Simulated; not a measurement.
# (GaAs)3(MgSe)1 [001] superlattice, started as zinc blende: phonon inputs changed

Wanted: the effect of changed and faulty phonon settings on (GaAs)3(MgSe)1 [001] superlattice, started as zinc blende.

Program: an electronic-structure code. Level of theory: DFT PBEsol, scalar-relativistic, plane waves, PAW. Results are calculated unless marked as measured.

The structure was built from a prototype and need not be the compound's stable phase.

**1. The structure**

It takes space group Pmm2 (No. 25, orthorhombic). The conventional cell has a = 4.017 Å, b = 4.079 Å, c = 11.601 Å, α = 90.00°, β = 90.00°, γ = 90.00°. Nearest to As lie 4 Ga at 2.43 to 2.49 Å. Nearest to As lie 2 Ga at 2.42 Å and 2 Mg at 2.52 Å. Nearest to Ga lie 2 As at 2.43 Å and 2 Se at 2.51 Å. Nearest to Ga lie 4 As at 2.43 to 2.49 Å. Nearest to Ga lie 4 As at 2.42 to 2.49 Å. Farther neighbours and most contacts between anions are not listed.

**2. Linear response at the zone centre**

The cell comes from relaxations at this level that are not shown. The zone centre is the only wavevector solved here; it holds the modes that light can see, as far as symmetry allows. No field response is asked, since the mesh shows no gap.

The input, input.yaml:

```yaml
crystal:
  lattice:
    - [2.8401887813, 2.8401887813, 0.0]
    - [-2.8839442861, 2.8839442861, 0.0]
    - [0.0, 0.0, 11.6013022561]
  atoms:
    - { symbol: As, position: [0.5, 1.0, 0.1299345491] }
    - { symbol: As, position: [0.0, 0.5, 0.371413055] }
    - { symbol: As, position: [0.5, 1.0, 0.6119957586] }
    - { symbol: Ga, position: [0.0, 0.0, 0.0123894924] }
    - { symbol: Ga, position: [0.5, 0.5, 0.2528035915] }
    - { symbol: Ga, position: [0.0, 0.0, 0.4949150968] }
    - { symbol: Mg, position: [0.5, 0.5, 0.739617892] }
    - { symbol: Se, position: [0.0, 0.5, 0.8869305646] }
kpoints:
  mp_grid: { grid: [12, 12, 4] }
hamiltonian:
  xc: pbesol
scf:
  occupations: { method: methfessel_paxton, width: 0.2 }
output:
  eigenvalues: true
phonons:
  method: dfpt
```

Run with:

```sh
dft run input.yaml --threads 8 --pin off --max-ram 14336MiB --backend cpu --events-out ev --progress --plain --runs-dir out
```

Numbers of over 12 decimals in the logs are rounded to 6 here.

The log of the run:

```text
zone centre: on kpoints.mp_grid the ground state, and the responses unless they are solved on pairs of k-points, stand on 222 of the mesh's 576 k-points, reduced under 2 symmetry operations, with k and −k counted as one. Each operation leaves every solved displacement unchanged or reverses it
Engine: dft, x86_64-unknown-linux-gnu
Pseudopotentials: kind: paw
Pseudopotential: As, paw, valence charge 15, recommended cutoff 420 eV (normal), As.paw
Pseudopotential: Ga, paw, valence charge 13, recommended cutoff 420 eV (normal), Ga.paw
Pseudopotential: Mg, paw, valence charge 10, recommended cutoff 420 eV (normal), Mg.paw
Pseudopotential: Se, paw, valence charge 16, recommended cutoff 420 eV (normal), Se.paw
Functional definition: PBEsol
  exchange = pbesol_x
  correlation = pbesol_c
Crystal: 8 atoms, lattice volume = 190.051 Å³
Basis set: ecut = 420 eV, 3743 PW (Γ), exchange–correlation on 54×60×160 points (8 copies of the dense FFT grid, shifted against one another)
Bands: 66, of which v1, the nominal top of the filled ones, is band 55 counted from 1 (54 counted from 0)
Symmetry: 4 space group operations
k-points: 222 of 576 (irreducible under 2 space group operations, time reversal used)
Non-local potential: As, projectors of the file, l = 0: 2, l = 1: 2, l = 2: 3, l = 3: 1
Non-local potential: Ga, projectors of the file, l = 0: 2, l = 1: 2, l = 2: 3, l = 3: 1
Non-local potential: Mg, projectors of the file, l = 0: 3, l = 1: 2, l = 2: 1
Non-local potential: Se, projectors of the file, l = 0: 2, l = 1: 2, l = 2: 3, l = 3: 1
PAW form: soft (Blöchl's): semilocal exchange-correlation on the pseudo side does not see the compensation charge
PAW frozen core: As, regenerated for the run's functional, and the local potential with it (the file was generated under x = pbe(κ = 0.804, μ = 0.219515), c = pbe(β = 0.066725))
PAW frozen core: Ga, regenerated for the run's functional, and the local potential with it (the file was generated under x = pbe(κ = 0.804, μ = 0.219515), c = pbe(β = 0.066725))
PAW frozen core: Mg, regenerated for the run's functional, and the local potential with it (the file was generated under x = pbe(κ = 0.804, μ = 0.219515), c = pbe(β = 0.066725))
PAW frozen core: Se, regenerated for the run's functional, and the local potential with it (the file was generated under x = pbe(κ = 0.804, μ = 0.219515), c = pbe(β = 0.066725))
PAW one-centre angular grid: As, 590 points (default); XC on 64 Gauss nodes
PAW one-centre angular grid: Ga, 590 points (default); XC on 64 Gauss nodes
PAW one-centre angular grid: Mg, 110 points (default); XC on 64 Gauss nodes
PAW one-centre angular grid: Se, 590 points (default); XC on 64 Gauss nodes
Initial density: superposition of atomic densities (neutral atoms: chi_scale 0, normalization atom), corrected by the library's trained network
Initial wavefunctions: pseudopotential atomic-orbital guess
Functional: x = pbesol(κ = 0.804, μ = 0.123457), c = pbesol(β = 0.046)
SCF iter   1: F=—  HF=-33008.396894 eV  |F-HF|=—  |Δ(HF+E_count)|=         —  Δρ=2.88e-3  dr2=4.03e-2  ethr=1.77e-3  ⟨swp⟩=5.8  Hψ=50334  notcnv=0
preconditioner: auto → Kerker (q_TF=auto, 2.491 Å⁻¹)  [metal: Δε(μ)=0.083 eV  Ē_g=13.761 eV  σ=0.200 eV  W_gap=0.33  n_scr=56 (ndim 8)  ℏωp=21.2 eV  f_vac=0.096  D(μ)=0.24/eV (n_scr^D=0)]
SCF iter   2: F=—  HF=-33008.386895 eV  |F-HF|=—  |Δ(HF+E_count)|=   1.00e-2  S|Δr|=    0.00e0  Δρ=1.84e-3  dr2=2.21e-2  ethr=3.67e-5  ⟨swp⟩=2.0  Hψ=22948  notcnv=0
SCF iter   3: F=—  HF=-33008.383891 eV  |F-HF|=—  |Δ(HF+E_count)|=   3.00e-3  S|Δr|=    0.00e0  Δρ=7.49e-4  dr2=7.04e-3  ethr=2.01e-5  ⟨swp⟩=2.5  Hψ=23574  notcnv=0
SCF iter   4: F=—  HF=-33008.383209 eV  |F-HF|=—  |Δ(HF+E_count)|=   6.81e-4  S|Δr|=    0.00e0  Δρ=3.76e-4  dr2=2.57e-3  ethr=6.40e-6  ⟨swp⟩=2.0  Hψ=23737  notcnv=0
SCF iter   5: F=—  HF=-33008.382934 eV  |F-HF|=—  |Δ(HF+E_count)|=   2.75e-4  S|Δr|=    0.00e0  Δρ=3.17e-4  dr2=1.17e-3  ethr=2.34e-6  ⟨swp⟩=2.0  Hψ=17667  notcnv=0
SCF iter   6: F=—  HF=-33008.382797 eV  |F-HF|=—  |Δ(HF+E_count)|=   1.37e-4  S|Δr|=    0.00e0  Δρ=1.74e-4  dr2=2.82e-4  ethr=1.06e-6  ⟨swp⟩=2.0  Hψ=19090  notcnv=0
SCF iter   7: F=—  HF=-33008.382772 eV  |F-HF|=—  |Δ(HF+E_count)|=   2.48e-5  S|Δr|=    0.00e0  Δρ=8.62e-5  dr2=9.08e-5  ethr=2.56e-7  ⟨swp⟩=2.0  Hψ=22488  notcnv=0
SCF iter   8: F=—  HF=-33008.382761 eV  |F-HF|=—  |Δ(HF+E_count)|=   1.12e-5  S|Δr|=    0.00e0  Δρ=4.48e-5  dr2=1.41e-5  ethr=8.26e-8  ⟨swp⟩=2.0  Hψ=23859  notcnv=0
SCF iter   9: F=—  HF=-33008.382762 eV  |F-HF|=—  |Δ(HF+E_count)|=   1.21e-6  S|Δr|=    0.00e0  Δρ=2.48e-5  dr2=3.02e-6  ethr=1.28e-8  ⟨swp⟩=2.0  Hψ=25662  notcnv=0
SCF iter  10: F=—  HF=-33008.382760 eV  |F-HF|=—  |Δ(HF+E_count)|=   1.68e-6  S|Δr|=    0.00e0  Δρ=1.21e-5  dr2=4.77e-7  ethr=2.74e-9  ⟨swp⟩=2.0  Hψ=26103  notcnv=0
SCF iter  11: F=—  HF=-33008.382760 eV  |F-HF|=—  |Δ(HF+E_count)|=   8.83e-9  S|Δr|=    0.00e0  Δρ=5.47e-6  dr2=2.03e-7  ethr=4.34e-10  ⟨swp⟩=2.0  Hψ=25900  notcnv=0
SCF iter  12: F=—  HF=-33008.382760 eV  |F-HF|=—  |Δ(HF+E_count)|=   4.19e-9  S|Δr|=    0.00e0  Δρ=3.25e-6  dr2=1.08e-7  ethr=1.85e-10  ⟨swp⟩=2.0  Hψ=19160  notcnv=0
SCF iter  13: F=—  HF=-33008.382760 eV  |F-HF|=—  |Δ(HF+E_count)|=   6.05e-9  S|Δr|=    0.00e0  Δρ=1.90e-6  dr2=5.20e-8  ethr=9.80e-11  ⟨swp⟩=2.4  Hψ=22711  notcnv=0
SCF iter  14: F=—  HF=-33008.382760 eV  |F-HF|=—  |Δ(HF+E_count)|=   3.98e-9  S|Δr|=    0.00e0  Δρ=1.04e-6  dr2=1.77e-8  ethr=4.73e-11  ⟨swp⟩=2.0  Hψ=20517  notcnv=0
SCF iter  15: F=—  HF=-33008.382760 eV  |F-HF|=—  |Δ(HF+E_count)|=  8.73e-11  S|Δr|=    0.00e0  Δρ=5.52e-7  dr2=6.41e-9  ethr=1.61e-11  ⟨swp⟩=2.2  Hψ=20461  notcnv=0
SCF iter  16: F=—  HF=-33008.382760 eV  |F-HF|=—  |Δ(HF+E_count)|=  9.53e-10  S|Δr|=    0.00e0  Δρ=3.62e-7  dr2=1.28e-9  ethr=5.82e-12  ⟨swp⟩=2.0  Hψ=20560  notcnv=0
SCF iter  17: F=—  HF=-33008.382760 eV  |F-HF|=—  |Δ(HF+E_count)|=  1.16e-10  S|Δr|=    0.00e0  Δρ=2.07e-7  dr2=4.26e-10  ethr=1.16e-12  ⟨swp⟩=2.0  Hψ=19469  notcnv=0
SCF iter  18: F=—  HF=-33008.382760 eV  |F-HF|=—  |Δ(HF+E_count)|=  2.18e-11  S|Δr|=    0.00e0  Δρ=9.80e-8  dr2=2.11e-10  ethr=1.00e-12  ⟨swp⟩=2.9  Hψ=25925  notcnv=0
SCF iter  19: F=—  HF=-33008.382760 eV  |F-HF|=—  |Δ(HF+E_count)|=  4.37e-11  S|Δr|=    0.00e0  Δρ=5.54e-8  dr2=3.56e-11  ethr=1.00e-12  ⟨swp⟩=1.0  Hψ=13678  notcnv=0
SCF iter  20: F=-33008.382760 eV  HF=-33008.382760 eV  |F-HF|=7.28e-12  |Δ(HF+E_count)|=    0.00e0  S|Δr|=    0.00e0  Δρ=3.10e-8  dr2=9.32e-12  ethr=1.00e-12  ⟨swp⟩=9.5  Hψ=77819  notcnv=0
SCF 1 converged in 20 iterations: F = -33008.382760 eV  dr2 = 9.32e-12
  greatest PAW one-centre occupation: 1.000 electrons in one spin orbital (limit 2), on the Mg atom at site 6 (counted from 0), in its partial waves of l = 0
DFPT response loops at Γ: preconditioner auto → Kerker (q_TF=auto, 2.491 Å⁻¹) (partly filled bands, converged f_vac=0.081); β = 1.00, the filter's whole step (`scf.mixing.beta` (0.50) is not read by the response loops under this deck's `scf.mixing.preconditioner`; to damp them name `kerker` or `kerker_dos`, under which they read `scf.mixing.beta`, and type it under 1.00, their step now; both keys bind the ground state too); Broyden in place of MSR1
SCF converged after 20 iterations
Stability not checked: this state was not tested for a lower state beside it, because cold or Methfessel-Paxton smearing, or corrected tetrahedra, fill the levels in a way that the test cannot read (fill_not_monotonic; see scf.lower_state_search)
Free energy (F): -33008.382760 eV
Harris-Foulkes:  -33008.382760 eV  (|F-HF|=7.28e-12)
Internal energy: -33008.384470 eV  (E = F + TS)
E sigma→0 (E₀):  -33008.383188 eV
Entropy (-TS):   0.001709 eV (0.214 meV/atom)
Fermi energy:    7.583371 eV
--- Per-component energies (eV) ---
  E_band       = -1748.453332
  E_kinetic    = 852.336351
  E_local      = -16507.219683  (includes V_loc(G=0)·N_el)
  E_nonlocal   = -1223.387117
  E_hartree    = 8013.795703
  E_xc         = -573.433519
  E_vxc        = -547.182378  (∫ρ·V_xc dr)
  E_paw        = -13377.280416  (= ΣΔE_a)
  E_vpaw       = -350.590877  (= ΣTr[D̂ρ^β])
  E_aug_tail   = -0.000944  (compensation charges beyond the density's cutoff)
  E_ewald      = -10199.750378
  E_core_change = 6.555532  (= ΣΔE_core)
  E_smearing   = 0.001709  (= −TS)
  E_closure    = 0.000000  (closes the sum)
  Σ components = -33008.382760   (vs F -33008.382760, Δ=0.00e0)
--- Band table (eV; the first three rows and the last of 222) ---
  k-point 0: bands = [... 51 lower, 5.9391, 6.7123, 6.9364, 7.4346, 7.4696, 8.4817, 8.6739, 9.3927, ... 7 higher]
  k-point 1: bands = [... 51 lower, 6.0074, 6.0759, 6.8649, 7.4028, 7.9954, 8.5326, 8.6797, 9.3733, ... 7 higher]
  k-point 2: bands = [... 51 lower, 6.0580, 6.0774, 6.7796, 7.3327, 8.3371, 8.5430, 8.8449, 9.3823, ... 7 higher]
  k-point 221: bands = [... 51 lower, 4.3769, 4.4743, 5.0914, 5.2310, 9.2533, 9.3124, 9.5366, 9.6582, ... 7 higher]
--- Phonons (Γ-DFPT): 16 representative perturbations + reference, on 222 of 576 k-points (Σ response iterations 56) ---
  k mesh reduced under 2 symmetry operations, with k and −k counted as one. Each operation leaves every solved displacement unchanged or reverses it
  ASR residual: 3.179e-5 → 0.000e0 eV/Å²; symmetrization residual: 7.335e-6 eV/Å²
  ASR residual per site (eV/Å²): 3.16e-5 1.38e-5 2.35e-5 3.18e-5 1.80e-5 2.27e-5 2.36e-5 2.37e-5
  Γ frequencies (cm⁻¹): 0.00 0.00 0.00 50.40 55.16 59.94 65.15 68.09 72.64 110.24 133.17 182.98 198.68 222.71 224.03 235.04 238.17 252.69 256.43 262.70 262.72 272.86 305.94 327.57
  non-analytic LO–TO correction: not included (Born effective charges unavailable; polar crystals: no LO–TO splitting at Γ)
```

It took 5.9 min on 8 threads of Intel Xeon 6975P-C (Granite Rapids), shared host; peak memory 8.1 GiB.

This step gave:

| Item | Value |
| --- | --- |
| volume per atom | 23.76 Å³ |
| gap on the k-mesh | 0 eV |
| sum-rule residual before enforcement | 3.18e-5 eV/Å² |
| point group | mm2 |
| highest optical mode at the zone centre (no LO-TO term) | 327.6 cm⁻¹ |
| lowest optical zone-centre mode | 50.4 cm⁻¹ |

Patterns of degenerate modes are one choice out of their space. The modes at Γ (shares of kinetic energy by element, %):

| mode | frequency (cm⁻¹) | symmetry | As % | Ga % | Mg % | Se % |
| --- | --- | --- | --- | --- | --- | --- |
| 1 | 0.0 | acoustic | 42 | 39 | 5 | 15 |
| 2 | 0.0 | acoustic | 42 | 39 | 5 | 15 |
| 3 | 0.0 | acoustic | 42 | 39 | 5 | 15 |
| 4 | 50.4 | B1 | 28 | 30 | 11 | 31 |
| 5 | 55.2 | B2 | 32 | 46 | 4 | 18 |
| 6 | 59.9 | B2 | 64 | 20 | 16 | 0 |
| 7 | 65.2 | B1 | 30 | 31 | 13 | 26 |
| 8 | 68.1 | B2 | 27 | 59 | 0 | 14 |
| 9 | 72.6 | B1 | 45 | 55 | 0 | 0 |
| 10 | 110.2 | A1 | 39 | 41 | 0 | 20 |
| 11 | 133.2 | A1 | 42 | 26 | 7 | 24 |
| 12 | 183.0 | B2 | 1 | 47 | 0 | 53 |
| 13 | 198.7 | A1 | 66 | 7 | 0 | 27 |
| 14 | 222.7 | B1 | 1 | 1 | 71 | 27 |
| 15 | 224.0 | B2 | 58 | 42 | 0 | 0 |
| 16 | 235.0 | B2 | 53 | 46 | 0 | 1 |
| 17 | 238.2 | A1 | 17 | 77 | 3 | 2 |
| 18 | 252.7 | B1 | 50 | 50 | 1 | 0 |
| 19 | 256.4 | A1 | 44 | 50 | 4 | 2 |
| 20 | 262.7 | not assigned | 36 | 57 | 1 | 7 |
| 21 | 262.7 | not assigned | 54 | 46 | 0 | 0 |
| 22 | 272.9 | B1 | 50 | 49 | 1 | 0 |
| 23 | 305.9 | A1 | 14 | 3 | 81 | 2 |
| 24 | 327.6 | B2 | 24 | 0 | 75 | 0 |

Displacements in mode 4 (50.4 cm⁻¹), the largest set to 1:
```
As1  0.34  0.34  0.00
As2 -0.27 -0.27  0.00
As3 -0.81 -0.81  0.00
Ga4  0.43  0.43  0.00
Ga5 -0.19 -0.19  0.00
Ga6 -0.86 -0.86  0.00
Mg7  1.00  1.00  0.00
Se8  0.93  0.93  0.00
```

Displacements in mode 20 (262.7 cm⁻¹), the largest set to 1:
```
As1  0.00  0.00  0.44
As2  0.00  0.00 -0.80
As3  0.00  0.00 -0.52
Ga4  0.00  0.00 -0.86
Ga5  0.00  0.00  0.38
Ga6  0.00  0.00  1.00
Mg7  0.00  0.00 -0.25
Se8  0.00  0.00  0.46
```

Before it was imposed, the acoustic sum rule was missed by 3.2e-5 eV/Å². Small misses are needed for a sound result but don't prove that mesh and cutoff are converged. The lowest optical mode is real, 50.4 cm⁻¹.

**3. Test: one atom moved**

The change under test: one atom moved. Away from rest the second derivatives are not those of a minimum. Against the base run the input also has a cap on SCF iterations.

Changes to input.yaml since step 2:

```diff
@@ -6,3 +6,3 @@
   atoms:
-    - { symbol: As, position: [0.5, 1.0, 0.1299345491] }
+    - { symbol: As, position: [0.5140835709, 0.9861301065, 0.1299345491] }
     - { symbol: As, position: [0.0, 0.5, 0.371413055] }
@@ -20,2 +20,3 @@
   occupations: { method: methfessel_paxton, width: 0.2 }
+  max_iter: 50
 output:
```

The log of the run:

```text
[...]
Crystal: 8 atoms, lattice volume = 190.051 Å³
Basis set: ecut = 420 eV, 3743 PW (Γ), exchange–correlation on 54×60×160 points (8 copies of the dense FFT grid, shifted against one another)
Bands: 66, of which v1, the nominal top of the filled ones, is band 55 counted from 1 (54 counted from 0)
Symmetry: 1 space group operations
k-points: 292 of 576 (time reversal used)
[...]
SCF iter   1: F=—  HF=-33008.365219 eV  |F-HF|=—  |Δ(HF+E_count)|=         —  Δρ=2.88e-3  dr2=4.02e-2  ethr=1.77e-3  ⟨swp⟩=5.8  Hψ=65971  notcnv=0
[...]
SCF iter  21: F=-33008.351409 eV  HF=-33008.351409 eV  |F-HF|=7.28e-12  |Δ(HF+E_count)|=    0.00e0  S|Δr|=    0.00e0  Δρ=3.64e-8  dr2=8.34e-12  ethr=1.00e-12  ⟨swp⟩=10.1  Hψ=96692  notcnv=0
SCF 1 converged in 21 iterations: F = -33008.351409 eV  dr2 = 8.34e-12
[...]
SCF converged after 21 iterations
[...]
Free energy (F): -33008.351409 eV
[...]
Internal energy: -33008.353125 eV  (E = F + TS)
E sigma→0 (E₀):  -33008.351838 eV
Entropy (-TS):   0.001717 eV (0.215 meV/atom)
Fermi energy:    7.580716 eV
[...]
--- Band table (eV; the first three rows and the last of 292) ---
  k-point 0: bands = [... 51 lower, 5.9389, 6.7104, 6.9389, 7.4356, 7.4651, 8.4803, 8.6755, 9.3902, ... 7 higher]
  k-point 1: bands = [... 51 lower, 5.9978, 6.0930, 6.8646, 7.3986, 7.9954, 8.5308, 8.6811, 9.3700, ... 7 higher]
  k-point 2: bands = [... 51 lower, 6.0603, 6.0810, 6.7793, 7.3286, 8.3365, 8.5436, 8.8428, 9.3770, ... 7 higher]
  k-point 291: bands = [... 51 lower, 4.3802, 4.4746, 5.0901, 5.2297, 9.1884, 9.3568, 9.5353, 9.6547, ... 7 higher]
[...]
k mesh reduced under 1 symmetry operation, with k and −k counted as one. Each operation leaves every solved perturbation unchanged. A smaller set is not used because the run's symmetry group and k mesh have no further operation
  ASR residual: 5.094e-5 → 0.000e0 eV/Å²; symmetrization residual: 3.030e-6 eV/Å²
[...]
```

Elapsed: 14 min, on 8 threads; peak memory 9.2 GiB.

The run finished. A setting was moved off its sound value on purpose, so it serves as a test and not as the result.

The fault put into the input: an atom off its rest position.

(Continued in part 2 of 2.)

[Logs are printed without paths, hosts, clocks, repeated set-up lines and the standing remarks that a program may print on its own settings, such as how far it seeks lower states.]

[Hosts, paths, dates, database ids (printed as entryN), source tags and the programs' standing remarks are cut or masked in the printed files.]
